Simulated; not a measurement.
# Na on Cr(100): change of the work function, part 2 of 6

Aim: the work function of Cr(100) at several coverages of Na (hollow site), and the dipole that each adsorbate carries.

Plane-wave DFT, PBE, built-in PAW (the session's first sound run).

So far, work function, upper face (eV): step 2 (the clean slab) 3.70.

**3. The covered slab, coverage 0.25 ML**

System of this step: Na/Cr(100). The cell holds 21 atoms: 20 Cr and 1 Na. Cell: a = 5.760 Å, b = 5.760 Å, c = 26.171 Å, α = 90.0°, β = 90.0°, γ = 90.0°. Vacuum lies along c.

The clean slab as it ended is repeated in the plane and the adsorbate is set on one face; the cell's size fixes the coverage, and the k-mesh shrinks with it to keep the sampling density about even. Adsorbate and upper layers relax, since the dipole depends on the height.

File input.yaml:

```yaml
crystal:
  lattice:
    - [5.76, 0.0, 0.0]
    - [0.0, 5.76, 0.0]
    - [0.0, 0.0, 26.1705237269]
  atoms:
    - { symbol: Cr, position: [0.0, 0.0, 0.3438983527], spin: 2.6 }
    - { symbol: Cr, position: [0.25, 0.25, 0.3989220892], spin: -1.53 }
    - { symbol: Cr, position: [0.0, 0.0, 0.4537004873], spin: 1.28 }
    - { symbol: Cr, position: [0.25, 0.25, 0.5102830521], spin: -1.43 }
    - { symbol: Cr, position: [0.0, 0.0, 0.5616595198], spin: 2.38 }
    - { symbol: Cr, position: [0.0, 0.5, 0.3438983527], spin: 2.6 }
    - { symbol: Cr, position: [0.25, 0.75, 0.3989220892], spin: -1.53 }
    - { symbol: Cr, position: [0.0, 0.5, 0.4537004873], spin: 1.28 }
    - { symbol: Cr, position: [0.25, 0.75, 0.5102830521], spin: -1.43 }
    - { symbol: Cr, position: [0.0, 0.5, 0.5616595198], spin: 2.38 }
    - { symbol: Cr, position: [0.5, 0.0, 0.3438983527], spin: 2.6 }
    - { symbol: Cr, position: [0.75, 0.25, 0.3989220892], spin: -1.53 }
    - { symbol: Cr, position: [0.5, 0.0, 0.4537004873], spin: 1.28 }
    - { symbol: Cr, position: [0.75, 0.25, 0.5102830521], spin: -1.43 }
    - { symbol: Cr, position: [0.5, 0.0, 0.5616595198], spin: 2.38 }
    - { symbol: Cr, position: [0.5, 0.5, 0.3438983527], spin: 2.6 }
    - { symbol: Cr, position: [0.75, 0.75, 0.3989220892], spin: -1.53 }
    - { symbol: Cr, position: [0.5, 0.5, 0.4537004873], spin: 1.28 }
    - { symbol: Cr, position: [0.75, 0.75, 0.5102830521], spin: -1.43 }
    - { symbol: Cr, position: [0.5, 0.5, 0.5616595198], spin: 2.38 }
    - { symbol: Na, position: [0.25, 0.25, 0.6561016473] }
magnetization:
  spin_polarized: true
kpoints:
  mp_grid: { grid: [5, 5, 1] }
hamiltonian:
  xc: pbe
scf:
  occupations: { method: fermi_dirac, width: 0.1 }
  convergence: { dr2_threshold: 1.0e-08 }
efield:
  axis: 3
  dipole_correction: true
  ramp_position: 0.97
  ramp_width: 0.06
relax:
  f_tol: 0.02
  max_steps: 60
  constraints: [{ sites: [0, 1, 5, 6, 10, 11, 15, 16] }]
output:
  bader: true
  dos: { projected: true, e_range: [-8, 4] }
  write_potential: true
  write_density: true
  volumetric_format: npy
  elf: true
```

Command:

```bash
$ dft run input.yaml --threads 4 --pin off --max-ram 12288MiB --backend cpu --events-out ev --progress --plain --runs-dir out
```

Numbers of over 12 decimals in the logs are rounded to 6 here.

The program printed:

```text
[...]
Crystal: 21 atoms, lattice volume = 868.275 Å³
Basis set: ecut = 420 eV, 17019 PW (Γ), exchange–correlation on 80×80×360 points (8 copies of the dense FFT grid, shifted against one another)
Bands: 196, of which v1, the nominal top of the filled ones, is band 145 counted from 1 (144 counted from 0)
Symmetry: 8 space group operations
k-points: 6 of 25
[...]
Starting moments: Σ|m| = 36.88 μB on 20 of 21 sites
[...]
SCF iter   1: F=—  HF=-69069.586794 eV  |F-HF|=—  |Δ(HF+E_count)|=         —  Δρ=5.51e-2 (↑5.51e-2 ↓5.29e-2)  dr2=1.37e2  dr2_m=8.86e-1  M=12.842 μB ∫|m|=29.958 μB  β_m=1.00  ethr=3.10e-3  p=-0.000 e·Å  D=-4.35e-7 V/Å  ΔV_dip=0.00 eV  dr2_dipole=2.95e-1  V_vac-E_F(+/−)=6.19/6.19 eV  ⟨swp⟩=9.2  Hψ=11383  notcnv=0
[...]
SCF iter  19: F=-69028.904519 eV  HF=-69028.904519 eV  |F-HF|=2.02e-9  |Δ(HF+E_count)|=   5.62e-9  Δρ=1.61e-7 (↑1.61e-7 ↓9.97e-8)  dr2=8.66e-10  dr2_m=5.09e-11  M=15.404 μB ∫|m|=40.930 μB  ethr=3.38e-12  p=0.231 e·Å  D=4.81e-2 V/Å  ΔV_dip=-1.26 eV  dr2_dipole=1.16e-11  V_vac-E_F(+/−)=2.44/3.70 eV  ⟨swp⟩=7.5  Hψ=13182  notcnv=0
SCF 1 converged in 19 iterations: F = -69028.904519 eV  dr2 = 8.66e-10
[...]
relax step   1: F+E_penalty+E_count = -69028.90451872 eV  Δ(F+E_penalty+E_count) = +0.000e0 eV  max|allowed force component| = 9.832e-2 eV/Å  Δτ_max = 0.0000 Å  (19 SCF iters, accepted)
[...]
SCF iter  12: F=-69028.908414 eV  HF=-69028.908414 eV  |F-HF|=1.70e-9  |Δ(HF+E_count)|=   1.27e-9  Δρ=2.23e-7 (↑2.23e-7 ↓2.07e-7)  dr2=2.43e-9  dr2_m=3.14e-11  M=15.371 μB ∫|m|=40.747 μB  ethr=1.00e-12  p=0.233 e·Å  D=4.85e-2 V/Å  ΔV_dip=-1.27 eV  dr2_dipole=9.95e-11  V_vac-E_F(+/−)=2.43/3.70 eV  ⟨swp⟩=7.4  Hψ=12696  notcnv=0
SCF 2 converged in 12 iterations: F = -69028.908414 eV  dr2 = 2.43e-9
relax step   2: F+E_penalty+E_count = -69028.90841391 eV  Δ(F+E_penalty+E_count) = -3.895e-3 eV  max|allowed force component| = 6.052e-2 eV/Å  Δτ_max = 0.0102 Å  (12 SCF iters, accepted)
SCF iter   1: F=—  HF=-69028.910129 eV  |F-HF|=—  |Δ(HF+E_count)|=         —  Δρ=3.55e-4 (↑3.55e-4 ↓2.91e-4)  dr2=1.44e-3  dr2_m=6.45e-4  M=15.359 μB ∫|m|=40.683 μB  β_m=1.00  ethr=1.54e-5  p=0.233 e·Å  D=4.85e-2 V/Å  ΔV_dip=-1.27 eV  dr2_dipole=4.36e-4  V_vac-E_F(+/−)=2.43/3.70 eV  ⟨swp⟩=2.0  Hψ=4138  notcnv=0  defer=4
[...]
SCF iter  10: F=-69028.909644 eV  HF=-69028.909644 eV  |F-HF|=3.49e-10  |Δ(HF+E_count)|=   2.63e-9  Δρ=2.62e-7 (↑2.42e-7 ↓2.62e-7)  dr2=2.01e-9  dr2_m=1.22e-10  M=15.347 μB ∫|m|=40.667 μB  ethr=3.46e-12  p=0.235 e·Å  D=4.90e-2 V/Å  ΔV_dip=-1.28 eV  dr2_dipole=3.06e-10  V_vac-E_F(+/−)=2.42/3.70 eV  ⟨swp⟩=7.8  Hψ=14155  notcnv=0
SCF 3 converged in 10 iterations: F = -69028.909644 eV  dr2 = 2.01e-9
[...]
relax step   3: F+E_penalty+E_count = -69028.90964418 eV  Δ(F+E_penalty+E_count) = -1.230e-3 eV  max|allowed force component| = 8.982e-3 eV/Å  Δτ_max = 0.0203 Å  (10 SCF iters, accepted)
NSCF: frozen V_eff on 6 k-points
[...]
SCF converged after 10 iterations
Magnetization: 15.3470 μB (152.1735 up, 136.8265 down)
Absolute magnetization: 40.6675 μB (∫|ρ↑−ρ↓|, with the PAW one-centre terms)
[...]
Per-site moments (μB) at R_I (Å): [(2.591765, 1.028838), (-1.522693, 1.027249), (1.282789, 1.027249), (-1.365180, 1.004283), (2.228863, 1.003503), (2.591765, 1.028838), (-1.523475, 1.027331), (1.282789, 1.027249), (-1.368433, 1.004380), (2.228863, 1.003503), (2.591765, 1.028838), (-1.523475, 1.027331), (1.282789, 1.027249), (-1.368433, 1.004380), (2.228863, 1.003503), (2.591765, 1.028838), (-1.523059, 1.027414), (1.282789, 1.027249), (-1.347170, 1.003503), (2.228863, 1.003503), (-0.000301464, 1.336064)]
Free energy (F): -69028.909644 eV
[...]
Internal energy: -69028.383390 eV  (E = F + TS)
E sigma→0 (E₀):  -69028.646517 eV
Entropy (-TS):   -0.526254 eV (-25.060 meV/atom)
Fermi energy:    3.195362 eV
Dipole field:    D = 0.048999 V/Å  (p = 0.235117 e·Å, saw-weighted, corrected)
Work function:   Φ+ = 2.4174 eV   Φ− = 3.6998 eV
[...]
--- Forces (eV/Å), atoms counted from 1 ---
  atom   1  Cr    -0.00159800    -0.00159800     0.42205506
  atom   2  Cr    -0.00000000     0.00000000    -0.39283232
  atom   3  Cr     0.00137499     0.00137499    -0.00841873
  atom   4  Cr     0.00000000    -0.00000000     0.00258041
  atom   5  Cr     0.00540894     0.00540894    -0.00426690
  atom   6  Cr    -0.00159800     0.00159800     0.42205506
  atom   7  Cr    -0.00000000    -0.00000000    -0.41858786
  atom   8  Cr     0.00137499    -0.00137499    -0.00841873
  atom   9  Cr    -0.00000000    -0.00000000     0.00426836
  atom  10  Cr     0.00540894    -0.00540894    -0.00426690
  atom  11  Cr     0.00159800    -0.00159800     0.42205506
  atom  12  Cr    -0.00000000     0.00000000    -0.41858786
  atom  13  Cr    -0.00137499     0.00137499    -0.00841873
  atom  14  Cr     0.00000000     0.00000000     0.00426836
  atom  15  Cr    -0.00540894     0.00540894    -0.00426690
  atom  16  Cr     0.00159800     0.00159800     0.42205506
  atom  17  Cr    -0.00000000     0.00000000    -0.43183076
  atom  18  Cr    -0.00137499    -0.00137499    -0.00841873
  atom  19  Cr     0.00000000     0.00000000     0.00427051
  atom  20  Cr    -0.00540894    -0.00540894    -0.00426690
  atom  21  Na     0.00000000    -0.00000000     0.00898164
  max |Σ_I F_I| component: 8.19e-6 eV/Å
--- Band table (eV; the first three rows and the last of 12) ---
  k-point 0 ↑: bands = [... 141 lower, 2.4947, 2.8458, 2.9211, 2.9551, 3.0847, 3.0878, 3.1694, 3.1740, ... 47 higher]
  k-point 1 ↑: bands = [... 141 lower, 2.5810, 2.6238, 2.7595, 2.8830, 2.9084, 2.9254, 2.9988, 3.0487, ... 47 higher]
  k-point 2 ↑: bands = [... 141 lower, 2.3782, 2.4423, 2.6167, 2.6463, 2.7696, 2.7719, 2.9499, 2.9754, ... 47 higher]
  k-point 5 ↓: bands = [... 141 lower, 4.0131, 4.0810, 4.1631, 4.1679, 4.1754, 4.2033, 4.2325, 4.2763, ... 47 higher]
--- Relaxed structure (3 steps of the walk, 3 accepted, 0 SCFs on fresh bases) ---
  F+E_penalty+E_count = -69028.90964418 eV   max|allowed force component| = 8.982e-3 eV/Å
  atoms:
    - { symbol: Cr, position: [0.0, 0.0, 0.343898] }
    - { symbol: Cr, position: [0.25, 0.25, 0.398922] }
    - { symbol: Cr, position: [3.0067151038712457e-5, 3.006715103871244e-5, 0.453704] }
    - { symbol: Cr, position: [0.25, 0.25, 0.510623] }
    - { symbol: Cr, position: [-0.000883517, -0.000883517, 0.561183] }
    - { symbol: Cr, position: [0.0, 0.5, 0.343898] }
    - { symbol: Cr, position: [0.25, 0.750000, 0.398922] }
    - { symbol: Cr, position: [3.0067151038712457e-5, 0.499970, 0.453704] }
    - { symbol: Cr, position: [0.25, 0.750000, 0.510185] }
    - { symbol: Cr, position: [-0.000883517, 0.500884, 0.561183] }
    - { symbol: Cr, position: [0.5, 0.0, 0.343898] }
    - { symbol: Cr, position: [0.750000, 0.25, 0.398922] }
    - { symbol: Cr, position: [0.499970, 3.0067151038712457e-5, 0.453704] }
    - { symbol: Cr, position: [0.750000, 0.25, 0.510185] }
    - { symbol: Cr, position: [0.500884, -0.000883517, 0.561183] }
    - { symbol: Cr, position: [0.5, 0.5, 0.343898] }
    - { symbol: Cr, position: [0.750000, 0.750000, 0.398922] }
    - { symbol: Cr, position: [0.499970, 0.499970, 0.453704] }
    - { symbol: Cr, position: [0.750000, 0.750000, 0.509914] }
    - { symbol: Cr, position: [0.500884, 0.500884, 0.561183] }
    - { symbol: Na, position: [0.25, 0.25, 0.657200] }
--- Bader charges: 21 sites ---
  site symbol  charge [e]  shift [e]    m [muB]
     0     Cr      0.0508     0.0002     3.0334
     1     Cr     -0.0617     0.0002    -1.6401
     2     Cr      0.0345     0.0001     1.3567
     3     Cr     -0.0538     0.0003    -1.4798
     4     Cr     -0.1141     0.0002     2.5740
     5     Cr      0.0508     0.0002     3.0334
     6     Cr     -0.0613     0.0002    -1.6418
     7     Cr      0.0345     0.0001     1.3567
     8     Cr     -0.0527     0.0003    -1.4835
     9     Cr     -0.1141     0.0002     2.5740
    10     Cr      0.0508     0.0002     3.0334
    11     Cr     -0.0613     0.0002    -1.6418
    12     Cr      0.0345     0.0001     1.3567
    13     Cr     -0.0527     0.0003    -1.4835
    14     Cr     -0.1141     0.0002     2.5740
    15     Cr      0.0508     0.0002     3.0334
    16     Cr     -0.0620     0.0002    -1.6420
    17     Cr      0.0345     0.0001     1.3567
    18     Cr     -0.0594     0.0003    -1.4595
    19     Cr     -0.1141     0.0002     2.5740
    20     Na      0.5800     0.0002    -0.0373
  estimated error of the sums over rays = 4.9e-4 e
```

Run time: 7.8 min. Hardware: 4 threads of Arm Neoverse V1, shared host; peak memory 4.4 GiB; 30 min of CPU time.

Relaxation path:

| step | energy less that of the first step (eV) | largest force component (eV/Å) |
| --- | --- | --- |
| 1 | 0.0000 | 0.0983 |
| 2 | -0.0039 | 0.0605 |
| 3 | -0.0051 | 0.0090 |

Forces are held to the 8 operations that the run works with; a distortion that breaks them can't arise in this run.

The atoms that moved most (Å):

| atom | dx | dy | dz | length |
| --- | --- | --- | --- | --- |
| Na21 | 0.000 | 0.000 | 0.029 | 0.029 |
| Cr20 | 0.005 | 0.005 | -0.012 | 0.014 |
| Cr15 | 0.005 | -0.005 | -0.012 | 0.014 |
| Cr10 | -0.005 | 0.005 | -0.012 | 0.014 |
| Cr5 | -0.005 | -0.005 | -0.012 | 0.014 |
| Cr19 | 0.000 | 0.000 | -0.010 | 0.010 |
| Cr4 | 0.000 | 0.000 | 0.009 | 0.009 |

Final coordinates:

```xyz
21
Lattice="5.7600 0.0000 0.0000 0.0000 5.7600 0.0000 0.0000 0.0000 26.1705" Properties=species:S:1:pos:R:3
Cr    0.0000    0.0000    9.0000
Cr    1.4400    1.4400   10.4400
Cr    0.0002    0.0002   11.8737
Cr    1.4400    1.4400   13.3633
Cr   -0.0051   -0.0051   14.6865
Cr    0.0000    2.8800    9.0000
Cr    1.4400    4.3200   10.4400
Cr    0.0002    2.8798   11.8737
Cr    1.4400    4.3200   13.3518
Cr   -0.0051    2.8851   14.6865
Cr    2.8800    0.0000    9.0000
Cr    4.3200    1.4400   10.4400
Cr    2.8798    0.0002   11.8737
Cr    4.3200    1.4400   13.3518
Cr    2.8851   -0.0051   14.6865
Cr    2.8800    2.8800    9.0000
Cr    4.3200    4.3200   10.4400
Cr    2.8798    2.8798   11.8737
Cr    4.3200    4.3200   13.3447
Cr    2.8851    2.8851   14.6865
Na    1.4400    1.4400   17.1993
```

Numbers from this step:

| Item | Value |
| --- | --- |
| energy at zero smearing | -69028.6465 eV |
| total moment | 15.35 μB |
| work function, upper face | 2.417 eV |
| work function, lower face | 3.700 eV |
| dipole along the normal | 0.2351 e·Å |
| step between the vacuum levels | -1.282 eV |

Running mean over 1.44 Å of the planar mean; the ramp of the sawtooth is left out. The electron's electrostatic potential energy less the Fermi level by z:

| z (Å) | electron's electrostatic potential energy less the Fermi level (eV) |
| --- | --- |
| 3.5 | 3.70 |
| 4.0 | 3.70 |
| 4.5 | 3.70 |
| 5.0 | 3.69 |
| 5.5 | 3.68 |
| 6.0 | 3.63 |
| 6.5 | 3.50 |
| 7.0 | 3.12 |
| 7.5 | 1.94 |
| 8.0 | -1.37 |
| 8.5 | -5.88 |
| 9.0 | -8.96 |
| 9.5 | -9.68 |
| 10.0 | -9.82 |
| 10.5 | -9.89 |
| 11.0 | -9.92 |
| 11.5 | -9.86 |
| 12.0 | -9.65 |
| 12.5 | -9.51 |
| 13.0 | -9.70 |
| 13.5 | -10.4 |
| 14.0 | -10.7 |
| 14.5 | -10.0 |
| 15.0 | -7.37 |
| 15.5 | -2.99 |
| 16.0 | 0.749 |
| 16.5 | 1.46 |
| 17.0 | 0.930 |
| 17.5 | 0.825 |
| 18.0 | 1.45 |
| 18.5 | 2.05 |
| 19.0 | 2.26 |
| 19.5 | 2.35 |
| 20.0 | 2.39 |
| 20.5 | 2.40 |
| 21.0 | 2.41 |
| 21.5 | 2.41 |
| 22.0 | 2.42 |
| 22.5 | 2.42 |
| 23.0 | 2.42 |

The density of states has structure finer than the step of the table below, so its rows give means over 0.25 eV, whole bins alone (the curve runs from -8 to 1.98 eV). Peaks (eV: height): total -2.110: 69.0, 1.110: 135, 1.260: 80.3, 1.380: 70.1, 1.470: 54.5, 1.590: 54.6, 1.830: 52.0; up -2.110: 56.0, -1.980: 39.7, -1.320: 31.9, 1.170: 35.1, 1.260: 32.4, 1.380: 42.4, 1.590: 38.5; down -2.800: 37.2, -2.350: 28.6, -1.800: 26.5, 1.110: 104, 1.260: 47.9, 1.560: 36.1, 1.740: 34.0.

The density of states by energy, zero at the Fermi level; means over each step; values in states/eV a cell:

| energy (eV) | total | up | down |
| --- | --- | --- | --- |
| -7.50 | 0 | 0 | 0 |
| -7.25 | 0.0275 | 0.0242 | 0.00329 |
| -7.00 | 1.08 | 0.584 | 0.491 |
| -6.75 | 1.21 | 0.598 | 0.614 |
| -6.50 | 1.42 | 0.751 | 0.672 |
| -6.25 | 2.31 | 1.13 | 1.19 |
| -6.00 | 0.990 | 0.485 | 0.505 |
| -5.75 | 0.990 | 0.432 | 0.557 |
| -5.50 | 3.57 | 2.24 | 1.33 |
| -5.25 | 3.19 | 0.978 | 2.21 |
| -5.00 | 5.16 | 4.49 | 0.671 |
| -4.75 | 3.75 | 1.30 | 2.45 |
| -4.50 | 3.70 | 2.44 | 1.26 |
| -4.25 | 8.68 | 4.01 | 4.67 |
| -4.00 | 8.60 | 5.33 | 3.27 |
| -3.75 | 17.0 | 9.41 | 7.61 |
| -3.50 | 20.1 | 11.6 | 8.55 |
| -3.25 | 25.2 | 15.4 | 9.79 |
| -3.00 | 25.6 | 14.4 | 11.2 |
| -2.75 | 28.9 | 10.0 | 18.8 |
| -2.50 | 26.5 | 17.5 | 8.99 |
| -2.25 | 30.3 | 15.9 | 14.4 |
| -2.00 | 42.2 | 29.6 | 12.5 |
| -1.75 | 36.2 | 19.7 | 16.5 |
| -1.50 | 33.9 | 17.2 | 16.7 |
| -1.25 | 37.8 | 20.2 | 17.6 |
| -1.00 | 40.4 | 22.1 | 18.3 |
| -0.75 | 36.3 | 20.6 | 15.7 |
| -0.50 | 19.2 | 11.8 | 7.33 |
| -0.25 | 16.9 | 12.5 | 4.39 |
| 0.00 | 15.9 | 11.5 | 4.32 |
| 0.25 | 15.2 | 10.4 | 4.83 |
| 0.50 | 19.7 | 11.1 | 8.57 |
| 0.75 | 22.2 | 9.00 | 13.2 |
| 1.00 | 55.2 | 18.4 | 36.8 |
| 1.25 | 58.8 | 26.7 | 32.0 |
| 1.50 | 45.7 | 21.0 | 24.6 |
| 1.75 | 41.2 | 16.3 | 24.9 |

Projected DOS per atom over height of the atomic layer and energy from the Fermi level. Layers: Cr4 Cr4 Cr4 Cr4 Cr4 Na from below.

Values in states/eV, 22 rows by 6 columns, each cell a mean:
```
1.70 1.97 1.78 2.04 2.19 0.76
2.22 2.88 3.59 2.92 2.22 0.87
1.64 1.44 1.66 1.41 1.63 0.17
1.20 0.65 0.62 0.62 1.18 0.12
0.99 0.40 0.65 0.38 1.08 0.46
1.27 0.76 1.03 0.72 1.42 0.51
2.30 1.63 1.41 1.58 2.30 0.27
1.89 1.70 1.58 1.63 1.73 0.18
1.96 1.87 1.87 1.97 1.92 0.10
1.32 1.63 1.31 1.62 1.32 0.03
1.28 1.78 1.09 1.72 1.25 0.04
0.97 1.21 1.47 1.32 1.07 0.09
0.48 1.01 1.35 1.05 0.55 0.04
0.25 0.43 0.56 0.44 0.26 0.02
0.14 0.24 0.22 0.24 0.14 0.01
0.11 0.18 0.16 0.18 0.11 0.01
0.11 0.20 0.17 0.19 0.12 0.01
0.02 0.06 0.08 0.06 0.02 0.00
0.04 0.12 0.15 0.11 0.04 0.00
0.02 0.08 0.10 0.07 0.03 0.00
0.00 0.00 0.00 0.00 0.00 0.00
0.00 0.00 0.00 0.00 0.00 0.00
```
Columns: height of the atomic layer (Å) from 9 to 17.2 (not evenly spaced); rows upwards: energy from the Fermi level (eV) from -7.96 to 1.95.

Projected DOS per atom, spin up over height of the atomic layer and energy from the Fermi level. Layers: Cr4 Cr4 Cr4 Cr4 Cr4 Na from below.

Values in states/eV, 22 rows by 6 columns, each cell a mean:
```
0.35 1.32 0.48 1.31 0.48 0.47
0.44 1.72 1.52 1.79 0.60 0.59
0.29 0.90 0.50 0.90 0.32 0.03
0.68 0.53 0.29 0.45 0.65 0.06
0.82 0.32 0.40 0.28 0.71 0.16
0.95 0.29 0.75 0.28 1.04 0.16
1.74 0.42 0.81 0.46 1.69 0.09
1.40 0.45 0.94 0.45 1.16 0.12
1.68 0.67 1.40 0.70 1.54 0.09
1.12 0.57 0.86 0.65 1.10 0.01
0.80 0.47 0.57 0.47 0.77 0.01
0.79 0.57 0.87 0.59 0.78 0.04
0.37 0.42 0.82 0.46 0.42 0.03
0.17 0.17 0.34 0.18 0.17 0.02
0.08 0.11 0.13 0.11 0.08 0.01
0.07 0.09 0.08 0.09 0.07 0.01
0.07 0.10 0.09 0.10 0.07 0.01
0.01 0.03 0.04 0.03 0.01 0.00
0.02 0.06 0.08 0.06 0.02 0.00
0.01 0.04 0.05 0.04 0.01 0.00
0.00 0.00 0.00 0.00 0.00 0.00
0.00 0.00 0.00 0.00 0.00 0.00
```
Columns: height of the atomic layer (Å) from 9 to 17.2 (not evenly spaced); rows upwards: energy from the Fermi level (eV) from -7.96 to 1.95.

Projected DOS per atom, spin down over height of the atomic layer and energy from the Fermi level. Layers: Cr4 Cr4 Cr4 Cr4 Cr4 Na from below.

Ten even steps from '0' (0.00 states/eV) to '9' (2.07 states/eV), each cell a mean:
```
636381
859571
625260
201020
001011
121211
252520
263520
152610
052410
262620
032310
022200
011100
000000
000000
000000
000000
000000
000000
000000
000000
```
Columns: height of the atomic layer (Å) from 9 to 17.2 (not evenly spaced); rows upwards: energy from the Fermi level (eV) from -7.96 to 1.95.

Site moment by atom:

| atom | site moment (μB) |
| --- | --- |
| Cr1 | 2.59 |
| Cr2 | -1.52 |
| Cr3 | 1.28 |
| Cr4 | -1.37 |
| Cr5 | 2.23 |
| Cr6 | 2.59 |
| Cr7 | -1.52 |
| Cr8 | 1.28 |
| Cr9 | -1.37 |
| Cr10 | 2.23 |
| Cr11 | 2.59 |
| Cr12 | -1.52 |
| Cr13 | 1.28 |
| Cr14 | -1.37 |
| Cr15 | 2.23 |
| Cr16 | 2.59 |
| Cr17 | -1.52 |
| Cr18 | 1.28 |
| Cr19 | -1.35 |
| Cr20 | 2.23 |
| Na21 | 0.00 |

Spin density in the ca plane at fractional y = 0.250, with atoms of Cr and Na within 0.2 Å of it.

Ten even steps from '0' (-2.0 e/Å³) to '9' (0.1 e/Å³), each cell a mean:
```
99999999999999999999999999999999999999999999
99999998999999989999999999999999999999999999
99999864689999756899999999999999999999999999
99999840389998504899999999999999999999999999
99999864689999756899999999999999999999999999
99999998999999989999999999999999999999999999
99999999999999999999999999999999999999999999
99999999999999999999999999999999999999999999
99999999999999999999999999999999999999999999
99999987899999878999999999999999999999999999
99999851489998524899999999999999999999999999
99999851489998524899999999999999999999999999
99999987899999878999999999999999999999999999
99999999999999999999999999999999999999999999
99999999999999999999999999999999999999999999
```
Columns run along c (16.0 Å, from fractional 0.30 to 0.91 of the cell), rows up along a (5.8 Å). Atoms in or near the plane, at fractional coordinates: Cr at (0.40, 0.25), Cr at (0.51, 0.25), Cr at (0.40, 0.75), Cr at (0.51, 0.75), Na at (0.66, 0.25).

ELF of down spins in the ca plane at fractional y = 0.250, with atoms of Cr and Na within 0.2 Å of it. It is the smooth field of the valence electrons, not physical close to the nuclei.

Ten even steps from '0' (0.00) to '9' (0.92), each cell a mean:
```
22345532344444323554223444334454210000000000
46665222223442222245544344444332100000000000
78863368732422687335765433332211000000000000
88862389831423898325776433322110000000000000
78863368632422687335765433332211000000000000
45665322223442222245544344444332100000000000
22345532344444323554323443334444311000000000
11235544444344444553223321001245532100000000
34455321234443212354444101100025653100000000
67764245423432455335663025641014664210000000
78863379831422798325773155463003665310000000
78863379831422798325773155463003665310000000
67764245423432455335663025641014664210000000
34455321234443212354444101100025653100000000
11235554454344445653223320001245532100000000
```
Columns run along c (16.0 Å, from fractional 0.30 to 0.91 of the cell), rows up along a (5.8 Å). Atoms in or near the plane, at fractional coordinates: Cr at (0.40, 0.25), Cr at (0.51, 0.25), Cr at (0.40, 0.75), Cr at (0.51, 0.75), Na at (0.66, 0.25).

(Continued in part 3 of 6.)

[Logs are printed without paths, hosts, clocks, repeated set-up lines and the standing remarks that a program may print on its own settings, such as how far it seeks lower states.]

[Hosts, paths, dates, database ids (printed as entryN), source tags and the programs' standing remarks are cut or masked in the printed files.]

[Maps of the electrostatic potential energy from the program leave out the sawtooth potential of an applied field or a dipole correction, so their vacuum need not be flat; planar profiles and work functions include it.]

[The density of states shown here was stored with 400 of the rows of the run's finer table, so its peaks can read low, often by over a quarter, or be missed, and its means over a window can be off by a tenth or more.]
